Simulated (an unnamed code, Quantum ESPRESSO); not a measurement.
# Thickness dependence of honeycomb InP, part 7 of 8

Aim: screening, gap and ionisation potential of honeycomb InP against the number of layers.

Quantum ESPRESSO 7.5; plane-wave DFT, LDA, GBRV ultrasoft pseudopotentials; geometry by the unnamed code with PAW datasets.

So far. Step 14 (Band structure, 2 layers: no field): Along this path the valence top lies at Γ and the conduction bottom at Γ. Step 17 (SCF with pw.x, 3 layers: no field): By band count these two levels touch or overlap: there is no gap, and they are no band edges.

### 19. SCF with pw.x, 3 layers: field 0.1 V/Å

The input, n3.f1.in:

```
&control
  prefix = 'n3.f1'
  outdir = './out'
  pseudo_dir = './pseudo'
  calculation = 'scf'
  tprnfor = .true.
  tefield = .true.
  dipfield = .true.
/
&system
  ibrav = 0
  nat = 6
  ntyp = 2
  ecutwfc = 40
  ecutrho = 200
  occupations = 'smearing'
  smearing = 'fd'
  degauss = 0.004
  edir = 3
  emaxpos = 0.97
  eopreg = 0.04
  eamp = 0.00194469
  nbnd = 31
/
&electrons
  conv_thr = 1e-09
  mixing_beta = 0.4
  electron_maxstep = 120
  mixing_mode = 'plain'
  startingpot = 'file'
/
ATOMIC_SPECIES
  P   30.9738  p_lda_v1.5.uspp.F.UPF
  In  114.8180  in_lda_v1.4.uspp.F.UPF
CELL_PARAMETERS angstrom
  4.24415319430411 0.00000000000000 0.00000000000000
  -2.12207659715206 3.67554448382023 0.00000000000000
  0.00000000000000 0.00000000000000 25.10000000000000
ATOMIC_POSITIONS crystal
  P   0.666666666667 0.333333333333 0.357399189605
  In  0.333333333333 0.666666666667 0.379755030539
  P   0.333333333333 0.666666666667 0.494259024729
  In  0.666666666667 0.333333333333 0.520584966274
  P   0.666666666667 0.333333333333 0.636501607724
  In  0.333333333333 0.666666666667 0.611500181129
K_POINTS automatic
  6 6 1 0 0 0
```

Started as:

```
> cp -r out/n3.f0.save out/n3.f1.save
> OMP_NUM_THREADS=1 mpirun -n 2 pw.x -nk 2 -in n3.f1.in > n3.f1.out
```

Output:

```text
[banner, memory and clock lines left out]
Program PWSCF v.7.5 starts
[...]
number of electrons       =        54.00
     number of Kohn-Sham states=           31
     kinetic-energy cutoff     =      40.0000  Ry
     charge density cutoff     =     200.0000  Ry
[...]
number of k points=    20  Fermi-Dirac smearing, width (Ry)=  0.0040
[...]
Dense  grid:   125985 G-vectors     FFT dimensions: (  40,  40, 216)
[...]
The initial density is read from file :
[...]
negative rho (up, down):  3.250E-04 0.000E+00
[...]
Starting wfcs are   39 randomized atomic wfcs
[...]
negative rho (up, down):  3.252E-04 0.000E+00
[...]
estimated scf accuracy    <       0.05186111 Ry
[...]
negative rho (up, down):  3.239E-04 0.000E+00
[...]
estimated scf accuracy    <       9.27079164 Ry
[...]
negative rho (up, down):  3.230E-04 0.000E+00
[...]
estimated scf accuracy    <       0.01381675 Ry
[...]
negative rho (up, down):  3.229E-04 0.000E+00
[...]
estimated scf accuracy    <       0.01122059 Ry
[...]
negative rho (up, down):  3.233E-04 0.000E+00
[...]
estimated scf accuracy    <       0.00586494 Ry
[...]
negative rho (up, down):  3.236E-04 0.000E+00
[...]
estimated scf accuracy    <       0.00341528 Ry
[...]
negative rho (up, down):  3.242E-04 0.000E+00
[...]
estimated scf accuracy    <       0.00239362 Ry
[...]
negative rho (up, down):  3.249E-04 0.000E+00
[...]
estimated scf accuracy    <       0.00102266 Ry
[...]
negative rho (up, down):  3.252E-04 0.000E+00
[...]
estimated scf accuracy    <       0.00020457 Ry
[...]
negative rho (up, down):  3.254E-04 0.000E+00
[...]
estimated scf accuracy    <       0.00003088 Ry
[...]
negative rho (up, down):  3.255E-04 0.000E+00
[...]
estimated scf accuracy    <       0.00000365 Ry
[...]
negative rho (up, down):  3.254E-04 0.000E+00
[...]
estimated scf accuracy    <       0.00000016 Ry
[...]
negative rho (up, down):  3.254E-04 0.000E+00
[...]
estimated scf accuracy    <       0.00000003 Ry
[...]
negative rho (up, down):  3.254E-04 0.000E+00
[...]
estimated scf accuracy    <       0.00000008 Ry
[...]
negative rho (up, down):  3.254E-04 0.000E+00
[...]
estimated scf accuracy    <          1.3E-09 Ry
[...]
negative rho (up, down):  3.253E-04 0.000E+00
[...]
Computed dipole along edir(3) :
        Dipole                0.3690 Ry au,          0.9379 Debye
        Dipole field          0.0018 Ry au,
        E field amplitude [Ha a.u.]:  1.9447E-03
        Potential amp.        0.0173 Ry
        Total length         45.5348 bohr
[...]
the Fermi energy is    -0.5451 ev
!    total energy              =    -445.95997505 Ry
     estimated scf accuracy    <          1.8E-10 Ry
     smearing contrib. (-TS)   =      -0.00065545 Ry
     internal energy E=F+TS    =    -445.95931960 Ry
[...]
one-electron contribution =   -2329.09431815 Ry
     hartree contribution      =    1185.47622660 Ry
     xc contribution           =    -129.19185604 Ry
     ewald contribution        =     826.85141560 Ry
     electric field correction =      -0.00078762 Ry
     convergence has been achieved in  16 iterations
     negative rho (up, down):  3.253E-04 0.000E+00
[...]
Total force =     0.012633     Total SCF correction =     0.000051
[...]
```

Hardware: 2 MPI ranks of Arm Neoverse V2, shared host.

This step gave:

| Quantity | Value |
| --- | --- |
| free energy | -6067.5946 eV |
| energy at zero smearing | -6067.5901 eV |
| Fermi energy | -0.5451 eV |
| dipole along the normal | 0.1953 e·Å |
| valence top, on the run's zero | -0.5883 eV |
| conduction bottom, on the run's zero | -0.6503 eV |

By band count these two levels touch or overlap: there is no gap, and they are no band edges.

### 20. Electrostatic potential, 3 layers

The input, n3.f1.pot.in:

```
&inputpp
  prefix = 'n3.f1'
  outdir = './out'
  filplot = 'n3.f1.pot.dat'
  plot_num = 11
/
```

Started as:

```
> OMP_NUM_THREADS=1 mpirun -n 2 pp.x -in n3.f1.pot.in > n3.f1.pot.out
```

Read from the output:

| Quantity | Value |
| --- | --- |
| slope of the potential above | 0.1000 eV/Å |
| upper vacuum line continued to the top atoms, over the Fermi level | 4.564 eV |
| slope of the potential below | 0.09996 eV/Å |
| lower vacuum line continued to the bottom atoms, over the Fermi level | 6.129 eV |

The slope in the vacuum is 0.100 eV/Å for an applied 0.10 V/Å, as it should be.

### 21. Band structure, 3 layers: no field

n3.f0.bands.in, as its differences from the input of step 19:

```diff
@@ -1,7 +1,6 @@
 &control
-  prefix = 'n3.f1'
+  prefix = 'n3.f0.bands'
   outdir = './out'
   pseudo_dir = './pseudo'
-  calculation = 'scf'
-  tprnfor = .true.
+  calculation = 'bands'
   tefield = .true.
@@ -21,3 +20,3 @@
   eopreg = 0.04
-  eamp = 0.00194469
+  eamp = 0.0
   nbnd = 31
@@ -25,7 +24,6 @@
 &electrons
-  conv_thr = 1e-09
+  conv_thr = 1e-07
   mixing_beta = 0.4
   electron_maxstep = 120
-  mixing_mode = 'plain'
-  startingpot = 'file'
+  mixing_mode = 'local-TF'
 /
@@ -45,3 +43,7 @@
   In  0.333333333333 0.666666666667 0.611500181129
-K_POINTS automatic
-  6 6 1 0 0 0
+K_POINTS crystal_b
+4
+  0.0000000000 0.0000000000 0.0000000000 12
+  0.5000000000 0.0000000000 0.0000000000 12
+  0.3333333333 0.3333333333 0.0000000000 12
+  0.0000000000 0.0000000000 0.0000000000 1
```

Started as:

```
> cp -r out/n3.f0.save out/n3.f0.bands.save
> cp out/n3.f0.xml out/n3.f0.bands.xml
> OMP_NUM_THREADS=1 mpirun -n 2 pw.x -nk 2 -in n3.f0.bands.in > n3.f0.bands.out
```

Output:

```text
[banner, memory and clock lines left out]
Program PWSCF v.7.5 starts

          URL

     Presently no symmetry can be used with electric field

     Atomic positions and unit cell read from directory:
     ./out/n3.f0.bands.save/

     G-vector sticks info

     bravais-lattice index     =            0
     lattice parameter (alat)  =       8.0203  a.u.
     unit-cell volume          =    2642.3057 (a.u.)^3
     number of atoms/cell      =            6
     number of atomic types    =            2
     number of electrons       =        54.00
     number of Kohn-Sham states=           31
     kinetic-energy cutoff     =      40.0000  Ry
     charge density cutoff     =     200.0000  Ry
     Exchange-correlation=  SLA  PZ   NOGX NOGC
                           (   1   1   0   0   0   0   0)

     celldm(1)=   8.020287  celldm(2)=   0.000000  celldm(3)=   0.000000
     celldm(4)=   0.000000  celldm(5)=   0.000000  celldm(6)=   0.000000

     crystal axes: (cart. coord. in units of alat)
               a(1) = (   1.000000   0.000000   0.000000 )
               a(2) = (  -0.500000   0.866025   0.000000 )
               a(3) = (   0.000000   0.000000   5.914018 )

     reciprocal axes: (cart. coord. in units 2 pi/alat)
               b(1) = (  1.000000  0.577350 -0.000000 )
               b(2) = (  0.000000  1.154701  0.000000 )
               b(3) = (  0.000000 -0.000000  0.169090 )

     PseudoPot. # 1 for P  read from file:
     ./pseudo/p_lda_v1.5.uspp.F.UPF
     Pseudo is Ultrasoft + core correction, Zval =  5.0
     Generated by new atomic code, or converted to UPF format
     Using radial grid of  903 points,  6 beta functions with:
                l(1) =   0
                l(2) =   0
                l(3) =   1
                l(4) =   1
                l(5) =   2
                l(6) =   2
     Q(r) pseudized with  8 coefficients,  rinner =    1.300   1.300   1.300
                                                       1.300   1.300

     PseudoPot. # 2 for In read from file:
     ./pseudo/in_lda_v1.4.uspp.F.UPF
     Pseudo is Ultrasoft + core correction, Zval = 13.0
     Generated by new atomic code, or converted to UPF format
     Using radial grid of  889 points,  6 beta functions with:
                l(1) =   0
                l(2) =   0
                l(3) =   1
                l(4) =   1
                l(5) =   2
                l(6) =   2
     Q(r) pseudized with  6 coefficients,  rinner =    1.400   1.400   1.400
                                                       1.400   1.400

     atomic species   valence    mass     pseudopotential
     P                 5.00    30.97380     P ( 1.00)
     In               13.00   114.81800     In( 1.00)

     No symmetry found

   Cartesian axes

     site n.     atom                  positions (alat units)
         1        P      tau(   1) = (   0.5000000   0.2886751   2.1136654  )
         2        In     tau(   2) = (  -0.0000000   0.5773503   2.2458782  )
         3        P      tau(   3) = (  -0.0000000   0.5773503   2.9230570  )
         4        In     tau(   4) = (   0.5000000   0.2886751   3.0787491  )
         5        P      tau(   5) = (   0.5000000   0.2886751   3.7642822  )
         6        In     tau(   6) = (  -0.0000000   0.5773503   3.6164233  )

     number of k points=    37  Fermi-Dirac smearing, width (Ry)=  0.0040
                       cart. coord. in units 2pi/alat
        k(    1) = (   0.0000000   0.0000000   0.0000000), wk =   0.0540541
        k(    2) = (   0.0416667   0.0240563   0.0000000), wk =   0.0540541
        k(    3) = (   0.0833333   0.0481125   0.0000000), wk =   0.0540541
        k(    4) = (   0.1250000   0.0721688   0.0000000), wk =   0.0540541
        k(    5) = (   0.1666667   0.0962250   0.0000000), wk =   0.0540541
        k(    6) = (   0.2083333   0.1202813   0.0000000), wk =   0.0540541
        k(    7) = (   0.2500000   0.1443376   0.0000000), wk =   0.0540541
        k(    8) = (   0.2916667   0.1683938   0.0000000), wk =   0.0540541
        k(    9) = (   0.3333333   0.1924501   0.0000000), wk =   0.0540541
        k(   10) = (   0.3750000   0.2165064   0.0000000), wk =   0.0540541
        k(   11) = (   0.4166667   0.2405626   0.0000000), wk =   0.0540541
        k(   12) = (   0.4583333   0.2646189   0.0000000), wk =   0.0540541
        k(   13) = (   0.5000000   0.2886751   0.0000000), wk =   0.0540541
        k(   14) = (   0.4861111   0.3127314   0.0000000), wk =   0.0540541
        k(   15) = (   0.4722222   0.3367877   0.0000000), wk =   0.0540541
        k(   16) = (   0.4583333   0.3608439   0.0000000), wk =   0.0540541
        k(   17) = (   0.4444444   0.3849002   0.0000000), wk =   0.0540541
        k(   18) = (   0.4305556   0.4089564   0.0000000), wk =   0.0540541
        k(   19) = (   0.4166667   0.4330127   0.0000000), wk =   0.0540541
        k(   20) = (   0.4027778   0.4570690   0.0000000), wk =   0.0540541
        k(   21) = (   0.3888889   0.4811252   0.0000000), wk =   0.0540541
        k(   22) = (   0.3750000   0.5051815   0.0000000), wk =   0.0540541
        k(   23) = (   0.3611111   0.5292377   0.0000000), wk =   0.0540541
        k(   24) = (   0.3472222   0.5532940   0.0000000), wk =   0.0540541
        k(   25) = (   0.3333333   0.5773503   0.0000000), wk =   0.0540541
        k(   26) = (   0.3055556   0.5292377   0.0000000), wk =   0.0540541
        k(   27) = (   0.2777778   0.4811252   0.0000000), wk =   0.0540541
        k(   28) = (   0.2500000   0.4330127   0.0000000), wk =   0.0540541
        k(   29) = (   0.2222222   0.3849002   0.0000000), wk =   0.0540541
        k(   30) = (   0.1944444   0.3367877   0.0000000), wk =   0.0540541
        k(   31) = (   0.1666667   0.2886751   0.0000000), wk =   0.0540541
        k(   32) = (   0.1388889   0.2405626   0.0000000), wk =   0.0540541
        k(   33) = (   0.1111111   0.1924501   0.0000000), wk =   0.0540541
        k(   34) = (   0.0833333   0.1443376   0.0000000), wk =   0.0540541
        k(   35) = (   0.0555556   0.0962250   0.0000000), wk =   0.0540541
        k(   36) = (   0.0277778   0.0481125   0.0000000), wk =   0.0540541
        k(   37) = (   0.0000000   0.0000000   0.0000000), wk =   0.0540541

     Dense  grid:   125985 G-vectors     FFT dimensions: (  40,  40, 216)

     Smooth grid:    90065 G-vectors     FFT dimensions: (  36,  36, 192)

     The potential is recalculated from file :
     ./out/n3.f0.bands.save/charge-density

     negative rho (up, down):  3.250E-04 0.000E+00

     Adding external electric field

     Computed dipole along edir(3) :
        Dipole                0.2187 Ry au,          0.5560 Debye
        Dipole field          0.0010 Ry au,

[...]
-15.4649 -15.3678 -14.4719 -14.3452 -14.3103 -14.2653 -14.2233 -11.0608
   -10.5394  -9.2183  -7.2442  -6.8228  -5.7476  -3.9442  -3.6514  -2.9189
    -2.3642  -2.0187  -0.8374  -0.0724   0.7821   1.1423   1.9278

          k = 0.4583 0.3608 0.0000 ( 11288 PWs)   bands (ev):

   -15.8093 -15.6996 -15.6072 -15.5879 -15.5633 -15.5414 -15.5255 -15.4732
   -15.4641 -15.3693 -14.4700 -14.3458 -14.3108 -14.2647 -14.2244 -11.0400
   -10.5316  -9.2034  -7.2306  -6.8249  -5.7456  -4.0966  -3.6436  -3.0134
    -2.3823  -2.1475  -0.8101   0.1478   0.8375   1.2308   2.0269

          k = 0.4444 0.3849 0.0000 ( 11290 PWs)   bands (ev):

   -15.8044 -15.7029 -15.6097 -15.5847 -15.5641 -15.5412 -15.5269 -15.4725
   -15.4631 -15.3713 -14.4674 -14.3467 -14.3116 -14.2640 -14.2257 -11.0115
   -10.5218  -9.1834  -7.2126  -6.8288  -5.7437  -4.2783  -3.6429  -3.1154
    -2.4256  -2.2818  -0.7795   0.4135   0.8964   1.3395   2.1717

          k = 0.4306 0.4090 0.0000 ( 11294 PWs)   bands (ev):

   -15.7984 -15.7069 -15.6123 -15.5812 -15.5655 -15.5404 -15.5286 -15.4717
   -15.4619 -15.3736 -14.4645 -14.3477 -14.3124 -14.2631 -14.2274 -10.9757
   -10.5112  -9.1590  -7.1909  -6.8355  -5.7431  -4.4718  -3.6639  -3.1975
    -2.5368  -2.3641  -0.7476   0.6672   0.9902   1.4539   2.3662

          k = 0.4167 0.4330 0.0000 ( 11300 PWs)   bands (ev):

   -15.7915 -15.7116 -15.6147 -15.5778 -15.5674 -15.5390 -15.5307 -15.4708
   -15.4606 -15.3762 -14.4614 -14.3488 -14.3132 -14.2621 -14.2292 -10.9335
   -10.5014  -9.1316  -7.1670  -6.8458  -5.7448  -4.6632  -3.7204  -3.2350
    -2.6895  -2.4088  -0.7153   0.8007   1.1968   1.5773   2.6012

          k = 0.4028 0.4571 0.0000 ( 11290 PWs)   bands (ev):

   -15.7840 -15.7167 -15.6171 -15.5746 -15.5690 -15.5377 -15.5328 -15.4698
   -15.4594 -15.3788 -14.4583 -14.3499 -14.3139 -14.2610 -14.2311 -10.8858
   -10.4940  -9.1023  -7.1422  -6.8605  -5.7497  -4.8413  -3.8055  -3.2264
    -2.8392  -2.4512  -0.6835   0.8401   1.4233   1.7582   2.8343

          k = 0.3889 0.4811 0.0000 ( 11298 PWs)   bands (ev):

   -15.7762 -15.7221 -15.6195 -15.5736 -15.5683 -15.5382 -15.5333 -15.4687
   -15.4583 -15.3813 -14.4554 -14.3509 -14.3147 -14.2599 -14.2331 -10.8342
   -10.4913  -9.0732  -7.1184  -6.8797  -5.7583  -4.9971  -3.8978  -3.1884
    -2.9694  -2.4992  -0.6529   0.8496   1.5527   2.0219   2.8719

          k = 0.3750 0.5052 0.0000 ( 11312 PWs)   bands (ev):

   -15.7685 -15.7277 -15.6216 -15.5749 -15.5651 -15.5410 -15.5321 -15.4676
   -15.4575 -15.3836 -14.4531 -14.3517 -14.3153 -14.2588 -14.2348 -10.7805
   -10.4950  -9.0462  -7.0971  -6.9026  -5.7700  -5.1237  -3.9802  -3.1462
    -3.0606  -2.5541  -0.6251   0.8472   1.6237   2.2473   2.9138

          k = 0.3611 0.5292 0.0000 ( 11310 PWs)   bands (ev):

   -15.7614 -15.7331 -15.6233 -15.5761 -15.5611 -15.5446 -15.5307 -15.4665
   -15.4571 -15.3853 -14.4514 -14.3521 -14.3157 -14.2578 -14.2363 -10.7278
   -10.5064  -9.0237  -7.0798  -6.9268  -5.7830  -5.2162  -4.0432  -3.1755
    -3.0424  -2.6145  -0.6022   0.8394   1.6679   2.3374   3.0933

          k = 0.3472 0.5533 0.0000 ( 11308 PWs)   bands (ev):

   -15.7557 -15.7376 -15.6244 -15.5769 -15.5571 -15.5484 -15.5298 -15.4655
   -15.4571 -15.3865 -14.4504 -14.3524 -14.3160 -14.2571 -14.2372 -10.6826
   -10.5237  -9.0083  -7.0682  -6.9473  -5.7942  -5.2717  -4.0820  -3.2171
    -2.9841  -2.6723  -0.5865   0.8313   1.6929   2.3481   3.3036

          k = 0.3333 0.5774 0.0000 ( 11286 PWs)   bands (ev):

   -15.7532 -15.7396 -15.6248 -15.5771 -15.5538 -15.5515 -15.5294 -15.4650
   -15.4572 -15.3868 -14.4500 -14.3524 -14.3161 -14.2569 -14.2375 -10.6613
   -10.5349  -9.0027  -7.0642  -6.9560  -5.7991  -5.2899  -4.0950  -3.2316
    -2.9537  -2.7013  -0.5807   0.8276   1.7008   2.3457   3.3894

          k = 0.3056 0.5292 0.0000 ( 11296 PWs)   bands (ev):

   -15.7592 -15.7352 -15.6230 -15.5763 -15.5613 -15.5442 -15.5308 -15.4682
   -15.4554 -15.3855 -14.4510 -14.3525 -14.3158 -14.2576 -14.2365 -10.7470
   -10.4966  -9.0291  -7.0673  -6.9164  -5.7693  -5.2234  -4.0454  -3.1786
    -3.0676  -2.5944  -0.6066   0.8497   1.6744   2.3648   3.1985

          k = 0.2778 0.4811 0.0000 ( 11308 PWs)   bands (ev):

   -15.7673 -15.7306 -15.6183 -15.5749 -15.5695 -15.5374 -15.5336 -15.4769
   -15.4504 -15.3822 -14.4530 -14.3531 -14.3152 -14.2591 -14.2346 -10.9274
   -10.4690  -9.1129  -7.0287  -6.8013  -5.6582  -5.0459  -3.9075  -3.2818
    -3.0198  -2.4188  -0.6801   0.9232   1.6108   2.4035   2.8804

          k = 0.2500 0.4330 0.0000 ( 11332 PWs)   bands (ev):

   -15.7737 -15.7273 -15.6121 -15.5790 -15.5722 -15.5407 -15.5298 -15.4879
   -15.4436 -15.3784 -14.4550 -14.3545 -14.3149 -14.2602 -14.2333 -11.1546
   -10.4988  -9.2492  -6.9000  -6.6145  -5.4516  -4.7889  -3.7014  -3.4946
    -2.7952  -2.2625  -0.7752   1.0297   1.5345   2.4035   2.5735

          k = 0.2222 0.3849 0.0000 ( 11320 PWs)   bands (ev):

   -15.7781 -15.7235 -15.6065 -15.5869 -15.5712 -15.5464 -15.5298 -15.4964
   -15.4356 -15.3749 -14.4560 -14.3565 -14.3158 -14.2604 -14.2334 -11.4041
   -10.5871  -9.4225  -6.6615  -6.3722  -5.1581  -4.4779  -3.6833  -3.4393
    -2.5178  -2.1615  -0.8547   1.1024   1.4877   2.2736   2.3680

          k = 0.1944 0.3368 0.0000 ( 11326 PWs)   bands (ev):

   -15.7806 -15.7182 -15.6036 -15.5958 -15.5703 -15.5515 -15.5393 -15.4978
   -15.4268 -15.3723 -14.4563 -14.3585 -14.3183 -14.2596 -14.2348 -11.6558
   -10.7172  -9.6135  -6.3154  -6.1094  -4.7999  -4.1348  -3.7901  -3.1503
    -2.2115  -2.1266  -0.8966   1.0458   1.5071   2.1045   2.2479

          k = 0.1667 0.2887 0.0000 ( 11270 PWs)   bands (ev):

   -15.7813 -15.7108 -15.6074 -15.6029 -15.5717 -15.5558 -15.5491 -15.4961
   -15.4171 -15.3707 -14.4560 -14.3599 -14.3228 -14.2578 -14.2371 -11.8944
   -10.8671  -9.8049  -5.9052  -5.8508  -4.4102  -3.8098  -3.7273  -2.8468
    -2.1558  -1.8756  -0.9097   0.8629   1.5001   2.0359   2.1596

          k = 0.1389 0.2406 0.0000 ( 11256 PWs)   bands (ev):

   -15.7811 -15.7018 -15.6201 -15.6061 -15.5822 -15.5570 -15.5505 -15.4956
   -15.4067 -15.3699 -14.4560 -14.3604 -14.3289 -14.2554 -14.2397 -12.1090
   -11.0179  -9.9831  -5.7497  -5.3489  -4.0215  -3.5671  -3.4026  -2.5496
    -2.1706  -1.5533  -0.9177   0.5891   1.3786   2.0000   2.1516

          k = 0.1111 0.1925 0.0000 ( 11256 PWs)   bands (ev):

   -15.7805 -15.6917 -15.6341 -15.6106 -15.5959 -15.5544 -15.5486 -15.4972
   -15.3962 -15.3699 -14.4568 -14.3598 -14.3360 -14.2527 -14.2419 -12.2920
   -11.1553 -10.1384  -5.7091  -4.7681  -3.6265  -3.2431  -3.0741  -2.2776
    -2.0989  -1.2548  -0.9348   0.2369   1.1316   1.8742   2.2044

          k = 0.0833 0.1443 0.0000 ( 11230 PWs)   bands (ev):

   -15.7801 -15.6815 -15.6470 -15.6157 -15.6079 -15.5506 -15.5462 -15.5005
   -15.3863 -15.3702 -14.4585 -14.3580 -14.3430 -14.2500 -14.2436 -12.4384
   -11.2700 -10.2642  -5.7285  -4.1404  -3.2745  -2.9181  -2.7802  -2.0381
    -1.8515  -1.0073  -0.9572  -0.1959   0.7883   1.5756   2.2580

          k = 0.0556 0.0962 0.0000 ( 11220 PWs)   bands (ev):

   -15.7802 -15.6727 -15.6567 -15.6203 -15.6170 -15.5469 -15.5444 -15.5042
   -15.3782 -15.3706 -14.4606 -14.3560 -14.3487 -14.2477 -14.2448 -12.5450
   -11.3557 -10.3566  -5.7663  -3.4862  -3.1165  -2.6163  -2.4313  -1.8627
    -1.4198  -1.0094  -0.8070  -0.7075   0.3906   1.1595   2.3924

          k = 0.0278 0.0481 0.0000 ( 11207 PWs)   bands (ev):

   -15.7807 -15.6666 -15.6626 -15.6235 -15.6227 -15.5441 -15.5434 -15.5071
   -15.3730 -15.3710 -14.4624 -14.3543 -14.3524 -14.2462 -14.2455 -12.6096
   -11.4084 -10.4129  -5.7970  -3.0874  -2.8320  -2.4701  -1.9796  -1.7577
    -1.2794  -1.0996  -0.9126  -0.6850   0.0194   0.7061   2.5413

          k = 0.0000 0.0000 0.0000 ( 11147 PWs)   bands (ev):

   -15.7808 -15.6643 -15.6643 -15.6246 -15.6246 -15.5430 -15.5430 -15.5081
   -15.3711 -15.3711 -14.4630 -14.3535 -14.3535 -14.2456 -14.2456 -12.6313
   -11.4262 -10.4318  -5.8084  -3.0791  -2.4237  -2.4237  -1.7228  -1.7228
    -1.6662  -1.1722  -0.6452  -0.6452  -0.1488   0.4449   2.6158

     XML data file, pseudopotentials, collected wavefunctions

```

This step gave:

```
dipole along the normal              : 0.1158 e·Å
valence top, on the run's zero       : -0.5807 eV
conduction bottom, on the run's zero : -0.7585 eV
```

(Continued in part 8 of 8.)

[Logs are printed without paths, hosts, clocks, repeated set-up lines and the standing remarks that a program may print on its own settings, such as how far it seeks lower states.]

[Hosts, paths, dates, database ids (printed as entryN), source tags and the programs' standing remarks are cut or masked in the printed files.]

[Maps of the electrostatic potential energy from the unnamed code leave out the sawtooth potential of an applied field or a dipole correction, so their vacuum need not be flat; planar profiles and work functions include it.]
